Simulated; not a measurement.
# A bimetallic surface: Li on W(110), one layer, both faces, part 2 of 2

How do strain and neighbours shift the levels in Li on W(110), one layer, both faces? Spin–orbit coupling is left out of the bands unless a step names it.

DFT, PBE, plane-wave PAW, default files, scalar-relativistic.

So far, work function, upper face (eV): step 2 (the clean face) 4.81; step 3 (relaxation) 3.33.

## 4. Layer-resolved bands, DOS and potential (continued)

Maxima picked by a test of local sharpness, so broad peaks and shoulders can be missing; peaks within 0.45 eV of a curve's cut are left out. Valence peaks, by row:

```
photon energy (eV)  binding energy (eV)  height (% of the maximum within 13 eV)  main shell  its share (%)
              21.2                 4.25                                   46.08        W 5d          99.56
              21.2                 2.85                                     100        W 5d          99.28
              21.2                 1.55                                   74.33        W 5d          98.91
              21.2                 0.45                                   62.08        W 5d          97.83
                60                 4.25                                   45.62        W 5d          99.03
                60                 2.85                                     100        W 5d          98.83
                60                 1.55                                   74.98        W 5d          98.25
                60                 0.45                                   63.17        W 5d          96.72
              1487                 4.25                                   47.48        W 5d          96.49
              1487                 2.85                                     100        W 5d          99.14
              1487                 1.55                                   74.71        W 5d          98.25
              1487                  0.5                                   62.05        W 5d          97.77
              5950                 4.25                                   49.58        W 5d          91.16
              5950                 2.85                                     100        W 5d          97.86
              5950                 1.55                                   75.78        W 5d          95.67
              5950                  0.5                                   63.31        W 5d          94.67
```

The planar mean, electrostatic potential oscillates, so the rows of the table below give means over windows of 2.44 Å about each position, cut where the curve ends. Its maxima inside the range that stand out by 2 % of the span (Å: eV): 7.9: 0.847, 10.3: -2.71, 12.6: -2.71, 15.1: 0.847. Its minima: 7.0: -5.02, 9.3: -21.4, 11.5: -22.1, 13.6: -21.4, 15.9: -5.02.

From the Fermi level. Table of planar mean, electrostatic potential by z; means over each step:

```
z (Å)  planar mean, electrostatic potential (eV)
 1.22                                       3.33
 3.66                                       3.27
 6.10                                     -0.261
 8.54                                      -9.30
10.98                                      -12.4
13.42                                      -11.6
15.86                                      -1.49
18.30                                       2.91
20.74                                       3.33
```

Shapes are the site's partial DOS without matrix elements, which overweights lines from ligand s bands. Table of intensity, W L-beta5 by emission energy less the core level's binding energy, zero at the Fermi level; read off at these points:

emission energy less the core level's binding energy (eV), intensity, W L-beta5 (% of the unpolarised maximum) and a bar from the least value:
```
   -10.00       14.5 
    -9.50       16.6 #
    -9.00       19.1 ##
    -8.50       22.1 ###
    -8.00       25.9 ####
    -7.50       30.5 ######
    -7.00       36.1 ########
    -6.50       42.8 ##########
    -6.00       50.4 #############
    -5.50       58.9 ################
    -5.00       67.8 ###################
    -4.50       76.7 ######################
    -4.00       85.0 #########################
    -3.50       92.1 ###########################
    -3.00       97.2 #############################
    -2.50       99.8 ##############################
    -2.38      100.0 ##############################
    -2.00       99.3 ##############################
    -1.50       95.7 ############################
    -1.00       89.3 ##########################
    -0.50       80.7 #######################
     0.00       70.7 ####################
     0.50       60.5 ################
     1.00       50.9 #############
```

Window up to 1.4 eV. Shell moments, by row:

| element | shell | occupied states an atom | centre of occupied part (eV) | rms width of occupied part (eV) | centre up to the window's top (eV) | rms width up to the window's top (eV) |
| --- | --- | --- | --- | --- | --- | --- |
| Li | 2s | 0.679 | -1.831 | 1.512 | -1.114 | 1.737 |
| W | 6s | 0.9074 | -4.486 | 2.209 | -4.027 | 2.572 |
| W | 6p* | 0.195 | -1.944 | 1.744 | -0.798 | 1.844 |
| W | 5d | 5.027 | -2.512 | 1.475 | -2.009 | 1.812 |
| Li | 2p* | 0.1276 | -1.237 | 1.137 | -0.2212 | 1.243 |

Recipe: projected DOS times atomic cross section and asymmetry factor (unpolarised light, 54.7° from the beam), occupied states only, Fermi edge at 300 K, a Lorentzian width of 0.1 eV growing by 0.05 eV per eV of binding energy, and a resolution of 0.35 eV. Each atom is damped by exp[−depth/(λ cos θ)], θ = 0° from the normal, λ from the universal curve. Curves are cut 10 eV under the photon energy, above any shell that the free atom's threshold puts out of reach, or at the lower edge of the window: 10.5 eV at 21.2 eV, 10.5 eV at 60 eV, 10.5 eV at 1486.7 eV and 10.5 eV at 5950 eV. A star in tables and legends marks shells that hold the states left over by the projection (3.2 % of the filled ones), a stand-in for orbitals that the files don't project on. Matrix elements of the solid and inelastic losses aren't modelled, nor non-dipole terms, which matter above 3 keV.

Share of each shell in the spectrum's area (%), by photon energy:

```csv
shell,21.2 eV,60 eV,1486.7 eV,5950 eV
W 6s,0.1,0.4,2.9,7.5
W 5d,98.8,98.0,96.8,91.9
```

Regions along c: top from 13.1 to 19.9 Å, middle from 9.8 to 13.1 Å.

States with weight above 0.08 nearest the zero at (½,0) of the zone, within the window kept, -8.0 to 1.7 eV (levels that the program groups as degenerate share a row):

| E (eV) | weight, total | weight, top | weight, middle |
| --- | --- | --- | --- |
| -5.24 | 1.00 | 0.21 | 0.57 |
| -4.18 | 1.00 | 0.40 | 0.20 |
| -3.10 | 1.00 | 0.13 | 0.74 |
| -2.88 | 1.00 | 0.29 | 0.43 |
| -2.79 | 1.00 | 0.34 | 0.31 |
| -1.60 | 1.00 | 0.27 | 0.46 |
| -0.47 | 1.00 | 0.39 | 0.22 |
| -0.21 | 1.00 | 0.42 | 0.16 |
| 0.70 | 1.00 | 0.34 | 0.31 |
| 0.98 | 1.00 | 0.37 | 0.26 |

States with weight above 0.08 nearest the zero at Γ of the zone, within the window kept, -8.0 to 1.7 eV (levels that the program groups as degenerate share a row):

```csv
E (eV),"weight, total","weight, top","weight, middle"
-3.00,1.00,0.15,0.69
-2.57,1.00,0.45,0.09
-2.54,1.00,0.45,0.09
-1.94,1.00,0.45,0.10
-1.21,1.00,0.30,0.39
-0.90,1.00,0.16,0.67
-0.61,1.00,0.33,0.35
-0.18,1.00,0.15,0.70
-0.07,1.00,0.46,0.08
0.56,1.00,0.34,0.32
```

States with weight above 0.08 nearest the zero at (0,½) of the zone, within the window kept, -8.0 to 1.7 eV (levels that the program groups as degenerate share a row):

```csv
E (eV),"weight, total","weight, top","weight, middle"
-4.95,1.00,0.34,0.32
-4.91,1.00,0.13,0.74
-4.20,1.00,0.44,0.13
-3.00,1.00,0.30,0.40
-2.47,1.00,0.14,0.72
-0.47,1.00,0.39,0.22
0.00,1.00,0.34,0.31
0.54,1.00,0.31,0.37
1.10,1.00,0.36,0.28
1.45,1.00,0.22,0.55
```

States with weight above 0.08 nearest the zero at (½,½) of the zone, within the window kept, -8.0 to 1.7 eV (levels that the program groups as degenerate share a row):

```csv
E (eV),"weight, total","weight, top","weight, middle"
-5.24,1.00,0.21,0.57
-4.18,1.00,0.40,0.20
-3.10,1.00,0.13,0.74
-2.88,1.00,0.29,0.43
-2.79,1.00,0.34,0.31
-1.60,1.00,0.27,0.46
-0.47,1.00,0.39,0.22
-0.21,1.00,0.42,0.16
0.70,1.00,0.34,0.31
0.98,1.00,0.37,0.26
```

The largest force component on a free atom is 0.002 eV/Å, so the atoms are at rest for these settings too. At the Fermi level the DOS is 15.96 states/eV a cell, and on the broadened curves W 5d holds 64 % of the total there.

## 5. Core holes

Core levels are what XPS measures. Each chosen atom gets a core hole in a self-consistent pass of its own.

input.yaml

```yaml
crystal:
  lattice:
    - [6.34, 0.0, 0.0]
    - [3.17, 4.4830569927, 0.0]
    - [0.0, 0.0, 22.9661139854]
  atoms:
    - { symbol: Li, position: [0.0, 0.0, 0.6938566602] }
    - { symbol: Li, position: [0.5, 0.0, 0.6938566602] }
    - { symbol: Li_h, position: [0.0, 0.5, 0.6938566602] }
    - { symbol: Li_h, position: [0.5, 0.5, 0.6938566602] }
    - { symbol: W_h, position: [0.75, 0.5, 0.5966583982] }
    - { symbol: W, position: [0.25, 0.5, 0.5966583982] }
    - { symbol: W, position: [0.75, 0.0, 0.5966583982] }
    - { symbol: W, position: [0.25, 0.0, 0.5966583982] }
    - { symbol: W_h, position: [0.0, 0.0, 0.5] }
    - { symbol: W, position: [0.5, 0.0, 0.5] }
    - { symbol: W, position: [0.0, 0.5, 0.5] }
    - { symbol: W, position: [0.5, 0.5, 0.5] }
    - { symbol: W, position: [0.75, 0.5, 0.4033416018] }
    - { symbol: W, position: [0.25, 0.5, 0.4033416018] }
    - { symbol: W, position: [0.75, 0.0, 0.4033416018] }
    - { symbol: W, position: [0.25, 0.0, 0.4033416018] }
    - { symbol: Li, position: [0.0, 0.0, 0.3061433398] }
    - { symbol: Li, position: [0.5, 0.0, 0.3061433398] }
    - { symbol: Li, position: [0.0, 0.5, 0.3061433398] }
    - { symbol: Li, position: [0.5, 0.5, 0.3061433398] }
kpoints:
  mp_grid: { grid: [8, 8, 1] }
scf:
  occupations: { method: fermi_dirac, width: 0.05 }
  n_extra_bands: 16
hamiltonian:
  xc: pbe
  pseudopotentials: { kind: paw }
output:
  forces: true
  write_potential: true
  volumetric_format: []
  core_levels:
    shells: { W_h: "4f", Li_h: "1s" }
    counted_from: fermi_level
    add_spin: false
```

The run is started by

```console
dft run input.yaml --threads 4 --pin off --max-ram 14336MiB --backend cpu --events-out ev --progress --plain --runs-dir out
```

It took 0.06 s on 4 threads of Arm Neoverse V2, shared host; peak memory 0.094 GiB.

The run ended with an error.

The program's message: “Error: pseudopotential record <dir> output.core_levels.shells: no 1s core hole can be made of this Li record: its frozen core holds no 1s shell, nor is that a full one between the 1s and the outermost …”

## 6. Before relaxation

The unrelaxed cell shows how much of the result comes from relaxation.

input.yaml

```yaml
crystal:
  lattice:
    - [6.34, 0.0, 0.0]
    - [3.17, 4.4830569927, 0.0]
    - [0.0, 0.0, 22.9661139854]
  atoms:
    - { symbol: Li, position: [0.0, 0.0, 0.695203115] }
    - { symbol: Li, position: [0.5, 0.0, 0.695203115] }
    - { symbol: Li, position: [0.0, 0.5, 0.695203115] }
    - { symbol: Li, position: [0.5, 0.5, 0.695203115] }
    - { symbol: W, position: [0.75, 0.5, 0.597601558] }
    - { symbol: W, position: [0.25, 0.5, 0.597601558] }
    - { symbol: W, position: [0.75, 0.0, 0.597601558] }
    - { symbol: W, position: [0.25, 0.0, 0.597601558] }
    - { symbol: W, position: [0.0, 0.0, 0.5] }
    - { symbol: W, position: [0.5, 0.0, 0.5] }
    - { symbol: W, position: [0.0, 0.5, 0.5] }
    - { symbol: W, position: [0.5, 0.5, 0.5] }
    - { symbol: W, position: [0.75, 0.5, 0.402398442] }
    - { symbol: W, position: [0.25, 0.5, 0.402398442] }
    - { symbol: W, position: [0.75, 0.0, 0.402398442] }
    - { symbol: W, position: [0.25, 0.0, 0.402398442] }
    - { symbol: Li, position: [0.0, 0.0, 0.304796885] }
    - { symbol: Li, position: [0.5, 0.0, 0.304796885] }
    - { symbol: Li, position: [0.0, 0.5, 0.304796885] }
    - { symbol: Li, position: [0.5, 0.5, 0.304796885] }
kpoints:
  mp_grid: { grid: [8, 8, 1] }
scf:
  occupations: { method: fermi_dirac, width: 0.05 }
  n_extra_bands: 19
hamiltonian:
  xc: pbe
  pseudopotentials: { kind: paw }
output:
  forces: true
  write_potential: true
  volumetric_format: []
  dos:
    projected:
      site_lists:
        layer_1: [3, 2, 1, 0]
        layer_2: [4, 5, 6, 7]
        layer_3: [8, 9, 10, 11]
        other_layers: [12, 13, 14, 15, 16, 17, 18, 19]
    de: 0.05
    e_range: [-30, 12]
    method: { smearing: { sigma: 0.15, scheme: gaussian } }
  eigenstates:
    kpoints:
      - [0.0, 0.0, 0.0]
      - [-0.125, 0.0, 0.0]
      - [-0.25, 0.0, 0.0]
      - [-0.375, 0.0, 0.0]
      - [0.5, 0.0, 0.0]
      - [0.375, 0.0, 0.0]
      # [... 20 more points ...]
      - [-0.14285714, 0.14285714, 0.0]
      - [-0.07142857, 0.07142857, 0.0]
    e_range: [-8.0, 4.0]
    unfold:
      supercell_matrix: [[2, 0, 0], [0, 2, 0], [0, 0, 1]]
      layers:
        axis: 3
        edges: [0.130627, 0.426798, 0.426898, 0.5731, 0.5732, 0.869371]
```

Wall time 56 s (4 threads); peak memory 2.8 GiB.

This step gave:

| Property | Result |
| --- | --- |
| free energy | -126248.4732 eV |
| energy at zero smearing | -126248.4057 eV |
| smearing term TS | 0.1351 eV |
| Fermi energy | 5.190 eV |
| share of occupied states in no projected shell | 0.0322 of the occupied states in the window |
| DOS at the Fermi level | 16.24 states/eV/cell |
| work function, upper face | 3.340 eV |
| work function, lower face | 3.340 eV |

A(k,E), total over k along the path and E. Zero: Fermi level.

Ten even steps from '_' (0.0 eV⁻¹) to '@' (5.1 eV⁻¹), each cell a mean:
```
______==____..==----------____..--____..==++++++++::--**::__
--____--::____==++@@++::==--__..==..____--%%++....--::____--
====__..==--::..**++--====++--__::==::::..++________..__--==
__----__::++==++##++--==--__++::__--++==**....::::____==--__
++::==++====**##%%++....--++..++++====**++==--++--::..--::++
::==..::--==++**::__..::::--==__----++++++====..++@@##==++::
__::--__==##**##@@--::..____--::__**##**##++----++::--++..__
--..--++**....::==++::..__--__==**==....--==##==--::--==----
__--==%%======::::--++..__..--**##======..%%**++__..==--____
__::##**######@@%%____::--__--##########@@--------==::..::__
@@%%++====++++--..**--==++@@##++====++==::--==##++----@@@@@@
--..______________....__..--..______________==--==**##::::--
__________________..--..____________________..--==##**....__
------..__________====----------____________....##==::==..--
______::________----====..____..::________::::==..____--::__
::----....____________==**::--::..________..::..______..==::
**==..::::..__..--__----==++--..::::____--::::..________::++
__........::----____________::__....----..__________________
____::__::..__..__::__________::__--____--__..______________
______--__::==::______________..::__----..__________________
________________--________________________::________________
________..______________________..__________________________
```
Columns: k along the path (Å⁻¹) from 0 to 6.15 (not evenly spaced); rows upwards: E (eV) from -7.7 to 1.61.

Peaks of A(k,E) at the labelled points: for each region the eleven nearest the zero at most, each over 6 % of that point's highest, and the highest may be left out; weight and spread sum the levels within three half widths or 0.3 eV, so near peaks share levels. Peaks of the spectral function, the first 40 of 133 rows:

| point | weight on | E (eV) | A (1/eV) | weight near the peak | rms spread of levels (eV) |
| --- | --- | --- | --- | --- | --- |
| (½,0) | total | -4.16 | 6.376 | 1 | 0 |
| (½,0) | total | -3.1 | 6.77 | 2 | 0.102 |
| (½,0) | total | -2.88 | 8.329 | 3 | 0.123 |
| (½,0) | total | -2.8 | 8.128 | 3 | 0.123 |
| (½,0) | total | -1.58 | 6.386 | 1 | 0 |
| (½,0) | total | -0.46 | 6.618 | 2 | 0.125 |
| (½,0) | total | -0.22 | 6.578 | 2 | 0.125 |
| (½,0) | total | 0.7 | 6.55 | 2 | 0.137 |
| (½,0) | total | 0.96 | 6.503 | 2 | 0.137 |
| (½,0) | top | -4.16 | 2.549 | 0.402 | 0 |
| (½,0) | top | -3.1 | 0.966 | 0.417 | 0.094 |
| (½,0) | top | -2.88 | 2.444 | 0.76 | 0.103 |
| (½,0) | top | -2.8 | 2.664 | 0.76 | 0.103 |
| (½,0) | top | -1.58 | 1.737 | 0.272 | 0 |
| (½,0) | top | -0.46 | 2.579 | 0.807 | 0.125 |
| (½,0) | top | -0.22 | 2.738 | 0.807 | 0.125 |
| (½,0) | top | 0.7 | 2.257 | 0.712 | 0.137 |
| (½,0) | top | 0.96 | 2.386 | 0.712 | 0.137 |
| (½,0) | middle | -4.16 | 1.273 | 0.196 | 0 |
| (½,0) | middle | -3.1 | 4.833 | 1.166 | 0.098 |
| (½,0) | middle | -2.88 | 3.435 | 1.478 | 0.125 |
| (½,0) | middle | -2.82 | 2.804 | 1.478 | 0.125 |
| (½,0) | middle | -1.58 | 2.909 | 0.456 | 0 |
| (½,0) | middle | -0.46 | 1.457 | 0.384 | 0.124 |
| (½,0) | middle | -0.22 | 1.101 | 0.384 | 0.124 |
| (½,0) | middle | 0.7 | 2.034 | 0.575 | 0.136 |
| (½,0) | middle | 0.96 | 1.725 | 0.575 | 0.136 |
| Γ | total | -2.56 | 11.62 | 2 | 0.015 |
| Γ | total | -1.94 | 6.492 | 1 | 0 |
| Γ | total | -1.24 | 6.696 | 2 | 0.143 |
| Γ | total | -0.96 | 6.741 | 3 | 0.236 |
| Γ | total | -0.66 | 6.727 | 2 | 0.146 |
| Γ | total | -0.08 | 12.53 | 2 | 0.008 |
| Γ | total | 0.5 | 6.417 | 1 | 0 |
| Γ | top | -2.56 | 5.25 | 0.91 | 0.015 |
| Γ | top | -1.94 | 2.925 | 0.453 | 0 |
| Γ | top | -1.24 | 2.026 | 0.466 | 0.136 |
| Γ | top | -0.96 | 1.156 | 0.781 | 0.258 |
| Γ | top | -0.66 | 2.088 | 0.475 | 0.139 |
| Γ | top | -0.08 | 3.829 | 0.607 | 0.007 |

This run's widths, added to any smearing of the DOS itself: Gaussian 0.15 eV, Lorentzian 0.1 eV plus 0.05 an eV of depth. Intensity against binding energy, zero at the Fermi level; values in % of the maximum within 13 eV:

| binding energy (eV) | 21.2 eV | 100 eV | 1486.7 eV | 2984.3 eV | 5414.7 eV |
| --- | --- | --- | --- | --- | --- |
| -1 | 1.33 | 1.35 | 1.32 | 1.33 | 1.36 |
| 0 | 31.8 | 32.8 | 31.0 | 31.3 | 31.8 |
| 1 | 57.0 | 57.9 | 56.9 | 57.3 | 58.3 |
| 2 | 68.4 | 69.1 | 68.2 | 68.4 | 68.7 |
| 3 | 88.5 | 88.4 | 88.9 | 88.9 | 89.1 |
| 4 | 40.7 | 41.0 | 42.1 | 42.7 | 44.0 |
| 5 | 28.9 | 29.7 | 31.3 | 32.3 | 34.8 |
| 6 | 6.21 | 7.15 | 8.01 | 8.82 | 10.9 |
| 7 | 1.65 | 2.18 | 2.65 | 3.10 | 4.25 |
| 8 | 0.726 | 1.10 | 1.44 | 1.75 | 2.56 |
| 9 | 0.397 | 0.472 | 0.541 | 0.605 | 0.769 |
| 10 | 0.267 | 0.289 | 0.310 | 0.329 | 0.378 |

The planar mean, electrostatic potential oscillates, so the rows of the table below give means over windows of 2.44 Å about each position, cut where the curve ends. Its maxima inside the range that stand out by 2 % of the span (Å: eV): 7.9: 0.858, 10.3: -2.47, 12.6: -2.47, 15.1: 0.858. Its minima: 7.0: -4.96, 9.2: -21.4, 11.5: -22.1, 13.8: -21.4, 15.9: -4.96.

From the Fermi level. The planar mean, electrostatic potential by z; means over each step:

```csv
z (Å),"planar mean, electrostatic potential (eV)"
1.22,3.34
3.66,3.27
6.10,-0.339
8.54,-9.37
10.98,-12.3
13.42,-11.5
15.86,-1.52
18.30,2.90
20.74,3.34
```

Spectra as before, but with a recipe of its own (widths, and in some runs the light), which changes peak heights and what is resolved: Gaussian 0.15 eV, Lorentzian 0.1 eV plus 0.05 times the binding energy, linear light, analyser at 0°, emission 0° from the normal, Fermi edge at 20 K; some photon energies differ too.

Side by side:

| quantity | this run | base run | difference |
| --- | --- | --- | --- |
| work function, upper face (eV) | 3.3402 | 3.333 | 0.00720 |
| work function, lower face (eV) | 3.3402 | 3.333 | 0.00720 |
| DOS at the Fermi level (states/eV/cell) | 16.244 | 15.965 | 0.279 |

## 7. What came out

| Property | Result |
| --- | --- |
| work function | 3.33 eV |
| change from the clean face | -1.48 eV |
| W 5d centre of the filled part above −10 eV, from the plotted curve, layer 3 | -2.95 eV |

What this shows: The Fermi level of Li on W(110), one layer, both faces lies 3.33 eV below the vacuum, a change of -1.48 eV from the clean face. No level with weight over 0.3 between −3.0 and 1.7 eV at the labelled points has over 36 % of its weight in the top region and under 6 % in the middle, the test used here for a surface state; levels near these limits can still be surface states of a thicker slab. A full set of core levels wasn't obtained: the run with holes failed. At 21.2 eV the valence spectrum has its highest listed peaks within 10.1 eV at 0.5 eV (W 5d), 1.6 eV (W 5d), 2.9 eV (W 5d) and 4.2 eV (W 5d). At 1486.7 eV the valence spectrum has its highest listed peaks within 10.1 eV at 0.5 eV (W 5d), 1.6 eV (W 5d), 2.9 eV (W 5d) and 4.2 eV (W 5d). The shell named is the one with most of the intensity, cross sections included, not always the one with most states there. With the starting positions, the work function stays within 0.02 eV. Spin–orbit coupling is left out, which matters for the heavy atoms here. The slab's own atoms span 8.9 Å, so bulk bands appear as a few quantum-well levels, and states of the two faces can mix.

[Logs are printed without paths, hosts, clocks, repeated set-up lines and the standing remarks that a program may print on its own settings, such as how far it seeks lower states.]

[Hosts, paths, dates, database ids (printed as entryN), source tags and the programs' standing remarks are cut or masked in the printed files.]

[Maps of the electrostatic potential energy from the program leave out the sawtooth potential of an applied field or a dipole correction, so their vacuum need not be flat; work functions include it.]
